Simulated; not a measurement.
# Slab bands of arsenene, 5 layers

Wanted: the bands of arsenene, 5 layers, and its levels against the vacuum.

Method: plane-wave DFT, PBE-D3(BJ), built-in PAW, in the first sound run; inputs show where later runs differ.

### Step 1. Set-up

The cell holds 10 atoms: 10 As. Its edges and angles: a = 3.610 Å, b = 3.610 Å, c = 37.000 Å, α = 90.0°, β = 90.0°, γ = 120.0°. Regions: layer 1: arsenene, 2 atoms (2 As); layer 2: arsenene, 2 atoms (2 As); layer 3: arsenene, 2 atoms (2 As); layer 4: arsenene, 2 atoms (2 As); layer 5: arsenene, 2 atoms (2 As). Vacuum lies along c.

### Step 2. Relaxing the slab

The structure is relaxed first, because levels and dipoles at a surface follow the positions of the outer atoms.

input.yaml

```yaml
crystal:
  lattice:
    - [3.61, 0.0, 0.0]
    - [-1.805, 3.1263517077, 0.0]
    - [0.0, 0.0, 37.0]
  atoms:
    - { symbol: As, position: [0.6666666667, 0.3333333333, 0.2432432432] }
    - { symbol: As, position: [0.3333333333, 0.6666666667, 0.2810810811] }
    - { symbol: As, position: [0.0, 0.0, 0.3621621622] }
    - { symbol: As, position: [0.6666666667, 0.3333333333, 0.4] }
    - { symbol: As, position: [0.3333333333, 0.6666666667, 0.4810810811] }
    - { symbol: As, position: [0.0, 0.0, 0.5189189189] }
    - { symbol: As, position: [0.6666666667, 0.3333333333, 0.6] }
    - { symbol: As, position: [0.3333333333, 0.6666666667, 0.6378378378] }
    - { symbol: As, position: [0.0, 0.0, 0.7189189189] }
    - { symbol: As, position: [0.6666666667, 0.3333333333, 0.7567567568] }
kpoints:
  mp_grid: { grid: [12, 12, 1] }
hamiltonian:
  xc: pbe
  dispersion: d3bj
scf:
  occupations: { method: fermi_dirac, width: 0.1 }
  convergence: { dr2_threshold: 1.0e-08 }
efield:
  axis: 3
  dipole_correction: true
  ramp_position: 0.97
  ramp_width: 0.06
relax:
  f_tol: 0.01
  max_steps: 60
output:
  write_potential: true
  write_density: true
  volumetric_format: npy
```

Launch:

```
> dft run input.yaml --threads 4 --pin off --max-ram 12288MiB --backend cpu --events-out ev --progress --plain --runs-dir out
```

Numbers of over 12 decimals in the logs are rounded to 6 here.

Log:

```text
Engine: dft, aarch64-unknown-linux-gnu
Pseudopotentials: kind: paw
Pseudopotential: As, paw, valence charge 15, recommended cutoff 420 eV (normal), As.paw
Functional definition: PBE
  parameter kappa = 0.804
  parameter beta = 0.066725
  exchange = pbe_x(kappa = kappa, mu = beta*pi^2/3)
  correlation = pbe_c(beta = beta)
Crystal: 10 atoms, lattice volume = 417.587 Å³
Basis set: ecut = 420 eV, 8055 PW (Γ), exchange–correlation on 50×50×500 points (8 copies of the dense FFT grid, shifted against one another)
Bands: 90, of which v1, the nominal top of the filled ones, is band 75 counted from 1 (74 counted from 0)
Symmetry: 6 space group operations
k-points: 19 of 144 (time reversal used)
Non-local potential: As, projectors of the file, l = 0: 2, l = 1: 2, l = 2: 3, l = 3: 1
PAW form: soft (Blöchl's): semilocal exchange-correlation on the pseudo side does not see the compensation charge
PAW one-centre angular grid: As, 590 points (default); XC on 64 Gauss nodes
Initial density: superposition of atomic densities (neutral atoms: chi_scale 0, normalization atom), corrected by the library's trained network
Initial wavefunctions: pseudopotential atomic-orbital guess
Functional: x = pbe(κ = 0.804, μ = 0.219515), c = pbe(β = 0.066725)
SCF iter   1: F=—  HF=-48564.463659 eV  |F-HF|=—  |Δ(HF+E_count)|=         —  Δρ=1.18e-3  dr2=1.47e-2  ethr=1.77e-3  p=0.000 e·Å  D=2.19e-14 V/Å  ΔV_dip=-0.00 eV  dr2_dipole=1.31e-7  V_vac-E_F(+/−)=4.17/4.17 eV  ⟨swp⟩=6.8  Hψ=6363  notcnv=0  defer=1
efield: sawtooth ramp at fractional position 0.9700 (set: `efield.ramp_position`, or a place that a band, a saddle search or an elastic batch's reference lends), width 0.0600; the density the first Hamiltonian is built on has a dipole p = 0.000 e·Å; the dipole correction subtracts the counter field D = 2.19e-14 V/Å, which shifts the + side's vacuum level by -0.00 eV against the − side's; the planar-averaged density in the ramp window peaks in size at 8.3e-6 e/Å³
preconditioner: auto → LDOS  [metal: Δε(μ)=0.031 eV  Ē_g=8.818 eV  σ=0.100 eV  W_gap=0.08  n_scr=104 (ndim 8)  ℏωp=12.8 eV  f_vac=0.407  D(μ)=1.13/eV (n_scr^D=8)  β→1.0]
SCF iter   2: F=—  HF=-48564.467314 eV  |F-HF|=—  |Δ(HF+E_count)|=   3.65e-3  Δρ=8.27e-4  dr2=2.38e-2  ethr=9.78e-6  p=0.000 e·Å  D=1.88e-5 V/Å  ΔV_dip=-0.00 eV  dr2_dipole=3.15e-7  V_vac-E_F(+/−)=4.34/4.34 eV  ⟨swp⟩=2.0  Hψ=3415  notcnv=0  defer=1
SCF iter   3: F=—  HF=-48564.466430 eV  |F-HF|=—  |Δ(HF+E_count)|=   8.83e-4  Δρ=8.26e-4  dr2=2.44e-2  ethr=9.78e-6  p=0.000 e·Å  D=8.57e-7 V/Å  ΔV_dip=-0.00 eV  dr2_dipole=2.49e-9  V_vac-E_F(+/−)=4.21/4.21 eV  ⟨swp⟩=3.0  Hψ=3336  notcnv=0  defer=1
SCF iter   4: F=—  HF=-48564.463908 eV  |F-HF|=—  |Δ(HF+E_count)|=   2.52e-3  Δρ=2.70e-4  dr2=2.32e-3  ethr=9.78e-6  p=-0.000 e·Å  D=-2.98e-8 V/Å  ΔV_dip=0.00 eV  dr2_dipole=1.97e-9  V_vac-E_F(+/−)=4.24/4.24 eV  ⟨swp⟩=2.0  Hψ=1859  notcnv=0  defer=1
SCF iter   5: F=—  HF=-48564.463552 eV  |F-HF|=—  |Δ(HF+E_count)|=   3.56e-4  Δρ=6.59e-5  dr2=1.38e-4  ethr=1.55e-6  p=0.000 e·Å  D=3.64e-7 V/Å  ΔV_dip=-0.00 eV  dr2_dipole=5.24e-11  V_vac-E_F(+/−)=4.25/4.25 eV  ⟨swp⟩=2.0  Hψ=1847  notcnv=0  defer=1
SCF iter   6: F=—  HF=-48564.463532 eV  |F-HF|=—  |Δ(HF+E_count)|=   2.01e-5  Δρ=1.12e-5  dr2=3.08e-6  ethr=9.22e-8  p=0.000 e·Å  D=4.12e-7 V/Å  ΔV_dip=-0.00 eV  dr2_dipole=4.38e-11  V_vac-E_F(+/−)=4.26/4.26 eV  ⟨swp⟩=2.0  Hψ=1938  notcnv=0  defer=1
SCF iter   7: F=—  HF=-48564.463505 eV  |F-HF|=—  |Δ(HF+E_count)|=   2.69e-5  Δρ=4.09e-6  dr2=1.06e-7  ethr=2.05e-9  p=-0.000 e·Å  D=-6.14e-7 V/Å  ΔV_dip=0.00 eV  dr2_dipole=4.97e-11  V_vac-E_F(+/−)=4.26/4.26 eV  ⟨swp⟩=2.2  Hψ=3009  notcnv=0  defer=1
SCF iter   8: F=—  HF=-48564.463505 eV  |F-HF|=—  |Δ(HF+E_count)|=   4.50e-9  Δρ=1.35e-6  dr2=1.50e-8  ethr=7.08e-11  p=0.000 e·Å  D=8.32e-7 V/Å  ΔV_dip=-0.00 eV  dr2_dipole=1.24e-10  V_vac-E_F(+/−)=4.26/4.26 eV  ⟨swp⟩=2.0  Hψ=3019  notcnv=0  defer=1
SCF iter   9: F=-48564.463505 eV  HF=-48564.463505 eV  |F-HF|=2.58e-9  |Δ(HF+E_count)|=   4.61e-9  Δρ=4.78e-7  dr2=3.76e-9  ethr=6.67e-12  p=-0.000 e·Å  D=-1.31e-6 V/Å  ΔV_dip=0.00 eV  dr2_dipole=3.58e-10  V_vac-E_F(+/−)=4.26/4.26 eV  ⟨swp⟩=7.9  Hψ=9050  notcnv=0
SCF 1 converged in 9 iterations: F = -48564.463505 eV  dr2 = 3.76e-9
  greatest PAW one-centre occupation: 0.999 electrons in one spin orbital (limit 2), on the As atom at site 2 (counted from 0), in its partial waves of l = 2
relax step   1: F+E_penalty+E_count = -48564.46350458 eV  Δ(F+E_penalty+E_count) = +0.000e0 eV  max|allowed force component| = 3.012e-1 eV/Å  Δτ_max = 0.0000 Å  (9 SCF iters, accepted)
Initial density: handed on by an earlier stage of this run
Initial wavefunctions: those handed on with the density
iter 1 solved again at ethr=5.32e-5 eV; its pass at ethr=3.10e-3 eV (dr2=7.99e-2 eV) is discarded
SCF iter   1: F=—  HF=-48564.504728 eV  |F-HF|=—  |Δ(HF+E_count)|=         —  Δρ=6.79e-3  dr2=8.00e-2  ethr=5.32e-5  p=-0.000 e·Å  D=-1.31e-6 V/Å  ΔV_dip=0.00 eV  dr2_dipole=3.42e-10  V_vac-E_F(+/−)=4.20/4.20 eV  ⟨swp⟩=1.5  Hψ=5891  notcnv=0  defer=10
efield: sawtooth ramp at fractional position 0.9700 (set: `efield.ramp_position`, or a place that a band, a saddle search or an elastic batch's reference lends), width 0.0600; the density the first Hamiltonian is built on has a dipole p = -0.000 e·Å; the dipole correction subtracts the counter field D = -1.31e-6 V/Å, which shifts the + side's vacuum level by +0.00 eV against the − side's; the planar-averaged density in the ramp window peaks in size at 3.3e-8 e/Å³
preconditioner: auto → LDOS  [metal: Δε(μ)=0.106 eV  Ē_g=8.944 eV  σ=0.100 eV  W_gap=0.26  n_scr=104 (ndim 8)  ℏωp=12.8 eV  f_vac=0.417  D(μ)=1.12/eV (n_scr^D=8)  β→1.0]
SCF iter   2: F=—  HF=-48564.521553 eV  |F-HF|=—  |Δ(HF+E_count)|=   1.68e-2  Δρ=1.44e-3  dr2=5.31e-2  ethr=5.32e-5  p=0.000 e·Å  D=5.10e-7 V/Å  ΔV_dip=-0.00 eV  dr2_dipole=1.67e-13  V_vac-E_F(+/−)=4.16/4.16 eV  ⟨swp⟩=2.0  Hψ=2393  notcnv=0  defer=10
SCF iter   3: F=—  HF=-48564.524324 eV  |F-HF|=—  |Δ(HF+E_count)|=   2.77e-3  Δρ=1.59e-3  dr2=9.19e-2  ethr=3.54e-5  p=0.000 e·Å  D=8.17e-6 V/Å  ΔV_dip=-0.00 eV  dr2_dipole=8.01e-9  V_vac-E_F(+/−)=4.36/4.36 eV  ⟨swp⟩=2.0  Hψ=2358  notcnv=0  defer=10
SCF iter   4: F=—  HF=-48564.513692 eV  |F-HF|=—  |Δ(HF+E_count)|=   1.06e-2  Δρ=3.14e-4  dr2=2.28e-3  ethr=3.54e-5  p=-0.000 e·Å  D=-3.07e-6 V/Å  ΔV_dip=0.00 eV  dr2_dipole=1.61e-9  V_vac-E_F(+/−)=4.26/4.26 eV  ⟨swp⟩=2.0  Hψ=1901  notcnv=0  defer=10
[...]
SCF 3 converged in 9 iterations: F = -48564.565972 eV  dr2 = 2.58e-9
relax step   3: F+E_penalty+E_count = -48564.56597214 eV  Δ(F+E_penalty+E_count) = -5.260e-2 eV  max|allowed force component| = 7.712e-2 eV/Å  Δτ_max = 0.1954 Å  (9 SCF iters, accepted)
[... from here on, the SCF cycles and remarks between the steps are left out ...]
relax step   4: F+E_penalty+E_count = -48564.61270326 eV  Δ(F+E_penalty+E_count) = -4.673e-2 eV  max|allowed force component| = 4.880e-2 eV/Å  Δτ_max = 0.1989 Å  (9 SCF iters, accepted)
relax step   5: F+E_penalty+E_count = -48564.65547542 eV  Δ(F+E_penalty+E_count) = -4.277e-2 eV  max|allowed force component| = 4.380e-2 eV/Å  Δτ_max = 0.1946 Å  (8 SCF iters, accepted)
relax step   6: F+E_penalty+E_count = -48564.69490403 eV  Δ(F+E_penalty+E_count) = -3.943e-2 eV  max|allowed force component| = 4.237e-2 eV/Å  Δτ_max = 0.1930 Å  (8 SCF iters, accepted)
relax step   7: F+E_penalty+E_count = -48564.72836464 eV  Δ(F+E_penalty+E_count) = -3.346e-2 eV  max|allowed force component| = 3.145e-2 eV/Å  Δτ_max = 0.1941 Å  (8 SCF iters, accepted)
relax step   8: F+E_penalty+E_count = -48564.74817381 eV  Δ(F+E_penalty+E_count) = -1.981e-2 eV  max|allowed force component| = 1.089e-2 eV/Å  Δτ_max = 0.1946 Å  (8 SCF iters, accepted)
relax step   9: F+E_penalty+E_count = -48564.74889336 eV  Δ(F+E_penalty+E_count) = -7.196e-4 eV  max|allowed force component| = 3.717e-2 eV/Å  Δτ_max = 0.1318 Å  (8 SCF iters, accepted)
relax step  10: F+E_penalty+E_count = -48564.74953633 eV  Δ(F+E_penalty+E_count) = -6.430e-4 eV  max|allowed force component| = 4.716e-2 eV/Å  Δτ_max = 0.0337 Å  (7 SCF iters, accepted)
SCF iter   1: F=—  HF=-48564.750220 eV  |F-HF|=—  |Δ(HF+E_count)|=         —  Δρ=6.54e-4  dr2=9.45e-4  ethr=6.77e-6  p=-0.000 e·Å  D=-8.30e-7 V/Å  ΔV_dip=0.00 eV  dr2_dipole=5.45e-10  V_vac-E_F(+/−)=4.17/4.17 eV  ⟨swp⟩=2.9  Hψ=3017  notcnv=0  defer=26
efield: sawtooth ramp at fractional position 0.9700 (set: `efield.ramp_position`, or a place that a band, a saddle search or an elastic batch's reference lends), width 0.0600; the density the first Hamiltonian is built on has a dipole p = -0.000 e·Å; the dipole correction subtracts the counter field D = -8.30e-7 V/Å, which shifts the + side's vacuum level by +0.00 eV against the − side's; the planar-averaged density in the ramp window peaks in size at 6.3e-8 e/Å³
preconditioner: auto → LDOS  [metal: Δε(μ)=0.096 eV  Ē_g=9.308 eV  σ=0.100 eV  W_gap=0.23  n_scr=104 (ndim 8)  ℏωp=12.8 eV  f_vac=0.483  D(μ)=2.17/eV (n_scr^D=10)  β→1.0]
SCF iter   2: F=—  HF=-48564.750292 eV  |F-HF|=—  |Δ(HF+E_count)|=   7.22e-5  Δρ=8.60e-5  dr2=4.40e-5  ethr=6.30e-7  p=0.000 e·Å  D=1.16e-6 V/Å  ΔV_dip=-0.00 eV  dr2_dipole=3.68e-10  V_vac-E_F(+/−)=4.18/4.18 eV  ⟨swp⟩=2.0  Hψ=2454  notcnv=0  defer=26
SCF iter   3: F=—  HF=-48564.750274 eV  |F-HF|=—  |Δ(HF+E_count)|=   1.88e-5  Δρ=2.92e-5  dr2=9.26e-6  ethr=2.93e-8  p=-0.000 e·Å  D=-8.76e-7 V/Å  ΔV_dip=0.00 eV  dr2_dipole=3.83e-10  V_vac-E_F(+/−)=4.18/4.18 eV  ⟨swp⟩=2.1  Hψ=3131  notcnv=0  defer=26
SCF iter   4: F=—  HF=-48564.750236 eV  |F-HF|=—  |Δ(HF+E_count)|=   3.71e-5  Δρ=9.12e-6  dr2=1.00e-6  ethr=6.17e-9  p=0.000 e·Å  D=6.43e-7 V/Å  ΔV_dip=-0.00 eV  dr2_dipole=4.95e-11  V_vac-E_F(+/−)=4.18/4.18 eV  ⟨swp⟩=2.0  Hψ=3115  notcnv=0  defer=26
SCF iter   5: F=—  HF=-48564.750236 eV  |F-HF|=—  |Δ(HF+E_count)|=   6.62e-8  Δρ=2.39e-6  dr2=4.44e-8  ethr=6.70e-10  p=-0.000 e·Å  D=-5.92e-8 V/Å  ΔV_dip=0.00 eV  dr2_dipole=6.88e-12  V_vac-E_F(+/−)=4.18/4.18 eV  ⟨swp⟩=2.0  Hψ=2125  notcnv=0  defer=26
SCF iter   6: F=-48564.750236 eV  HF=-48564.750236 eV  |F-HF|=5.91e-9  |Δ(HF+E_count)|=   1.29e-8  Δρ=8.08e-7  dr2=3.57e-9  ethr=6.67e-12  p=0.000 e·Å  D=1.41e-7 V/Å  ΔV_dip=-0.00 eV  dr2_dipole=6.51e-13  V_vac-E_F(+/−)=4.18/4.18 eV  ⟨swp⟩=9.1  Hψ=10010  notcnv=0
SCF 11 converged in 6 iterations: F = -48564.750236 eV  dr2 = 3.57e-9
relax step  11: F+E_penalty+E_count = -48564.75023636 eV  Δ(F+E_penalty+E_count) = -7.000e-4 eV  max|allowed force component| = 2.944e-3 eV/Å  Δτ_max = 0.0207 Å  (6 SCF iters, accepted)
NSCF: frozen V_eff on 19 k-points
the band table was solved once a step of the walk had ended and its energy, with any forces and stress, was formed, with the checks that follow a solve (7372 applications of the Hamiltonian). They found nothing against the state; the energy, forces and stress were not computed again (output.eigenvalues in the input reference)
SCF converged after 6 iterations
Free energy (F): -48564.750236 eV
Harris-Foulkes:  -48564.750236 eV  (|F-HF|=5.91e-9)
Internal energy: -48564.680254 eV  (E = F + TS)
E sigma→0 (E₀):  -48564.715245 eV
Entropy (-TS):   -0.069982 eV (-6.998 meV/atom)
Fermi energy:    3.599026 eV
Dipole field:    D = -0.000001 V/Å  (p = -0.000001 e·Å, saw-weighted, corrected)
Work function:   Φ+ = 4.1758 eV   Φ− = 4.1758 eV
Levels:          The Fermi level and band energies are counted from a zero that moves with the ramp; work functions are not
--- Per-component energies (eV) ---
  E_band       = -3425.917357
  E_kinetic    = 1030.445549
  E_local      = -302907.945631  (includes V_loc(G=0)·N_el)
  E_nonlocal   = -6706.940882
  E_hartree    = 151811.607834
  E_xc         = -794.722040
  E_vxc        = -795.237891  (∫ρ·V_xc dr)
  E_paw        = -18345.628209  (= ΣΔE_a)
  E_vpaw       = 2330.531124  (= ΣTr[D̂ρ^β])
  E_aug_tail   = 0.000062  (compensation charges beyond the density's cutoff)
  E_efield     = 0.000000  (sawtooth field / dipole correction)
  E_vefield    = 0.000000  (∫n·V_field dr)
  E_ewald      = 127352.333898
  E_disp       = -3.830836  (pairwise vdW)
  E_smearing   = -0.069982  (= −TS)
  E_closure    = -0.000000  (closes the sum)
  Σ components = -48564.750236   (vs F -48564.750236, Δ=0.00e0)
--- Forces (eV/Å), atoms counted from 1 ---
  atom   1  As     0.00000000     0.00000000     0.00029974
  atom   2  As     0.00000000     0.00000000    -0.00112092
  atom   3  As     0.00000000    -0.00000000    -0.00107900
  atom   4  As     0.00000000     0.00000000    -0.00294388
  atom   5  As    -0.00000000    -0.00000000    -0.00231916
  atom   6  As     0.00000000     0.00000000     0.00231358
  atom   7  As     0.00000000    -0.00000000     0.00289155
  atom   8  As     0.00000000     0.00000000     0.00113766
  atom   9  As     0.00000000    -0.00000000     0.00134500
  atom  10  As     0.00000000    -0.00000000    -0.00052444
  max |Σ_I F_I| component: 1.35e-7 eV/Å
--- Band table (eV; the first three rows and the last of 19) ---
  k-point 0: bands = [... 71 lower, 2.2886, 2.4436, 3.3228, 3.9189, 4.0263, 4.8479, 4.8479, 5.2270, ... 11 higher]
  k-point 1: bands = [... 71 lower, 2.1884, 2.9823, 3.6500, 4.0424, 4.4726, 5.0122, 5.0438, 5.0451, ... 11 higher]
  k-point 2: bands = [... 71 lower, 2.0845, 2.4713, 2.8967, 3.5085, 4.4028, 4.9014, 5.1723, 5.3562, ... 11 higher]
  k-point 18: bands = [... 71 lower, 0.4930, 0.7733, 0.7733, 0.9852, 4.2292, 4.2292, 4.5180, 5.0573, ... 11 higher]
--- Relaxed structure (11 steps of the walk, 11 accepted, 0 SCFs on fresh bases) ---
  F+E_penalty+E_count = -48564.75023636 eV   max|allowed force component| = 2.944e-3 eV/Å
  atoms:
    - { symbol: As, position: [0.666667, 0.333333, 0.282418] }
    - { symbol: As, position: [0.333333, 0.666667, 0.319451] }
    - { symbol: As, position: [-1.776356839519804e-17, -2.220446049258391e-17, 0.382483] }
    - { symbol: As, position: [0.666667, 0.333333, 0.419181] }
    - { symbol: As, position: [0.333333, 0.666667, 0.481603] }
    - { symbol: As, position: [-1.776356839519804e-17, -2.220446049258391e-17, 0.518397] }
    - { symbol: As, position: [0.666667, 0.333333, 0.580819] }
    - { symbol: As, position: [0.333333, 0.666667, 0.617516] }
    - { symbol: As, position: [-1.776356839519804e-17, -2.220446049258391e-17, 0.680549] }
    - { symbol: As, position: [0.666667, 0.333333, 0.717582] }
```

Elapsed: 3.3 min, on 4 threads of Arm Neoverse V1, shared host; peak memory 1.3 GiB.

Step by step:

```tsv
step	energy less that of the first step (eV)	largest force component (eV/Å)
1	0.0000	0.3012
2	-0.0499	0.2259
3	-0.1025	0.0771
4	-0.1492	0.0488
5	-0.1920	0.0438
6	-0.2314	0.0424
7	-0.2649	0.0315
8	-0.2847	0.0109
9	-0.2854	0.0372
10	-0.2860	0.0472
11	-0.2867	0.0029
```

The run keeps the 6 symmetry operations that it works with, so distortions that break them were not tested.

The atoms that moved most (Å):

```tsv
atom	dx	dy	dz	length
As1	0.000	0.000	1.449	1.449
As10	0.000	0.000	-1.449	1.449
As9	0.000	0.000	-1.420	1.420
As2	0.000	0.000	1.420	1.420
As8	0.000	0.000	-0.752	0.752
As3	0.000	0.000	0.752	0.752
As7	0.000	0.000	-0.710	0.710
As4	0.000	0.000	0.710	0.710
```

This step gave:

| Property | Result |
| --- | --- |
| energy at zero smearing | -48564.7152 eV |
| work function, upper face | 4.176 eV |

The relaxation took 11 steps and lowered the energy by 0.29 eV; the largest force on the free atoms ends at 0.0029 eV/Å.

The work function of the upper face is 4.18 eV.

(Part 1 of 3 ends here.)

[Logs are printed without paths, hosts, clocks, repeated set-up lines and the standing remarks that a program may print on its own settings, such as how far it seeks lower states.]

[Hosts, paths, dates, database ids (printed as entryN), source tags and the programs' standing remarks are cut or masked in the printed files.]

[Maps of the electrostatic potential energy from the program leave out the sawtooth potential of an applied field or a dipole correction, so their vacuum need not be flat; planar profiles and work functions include it.]
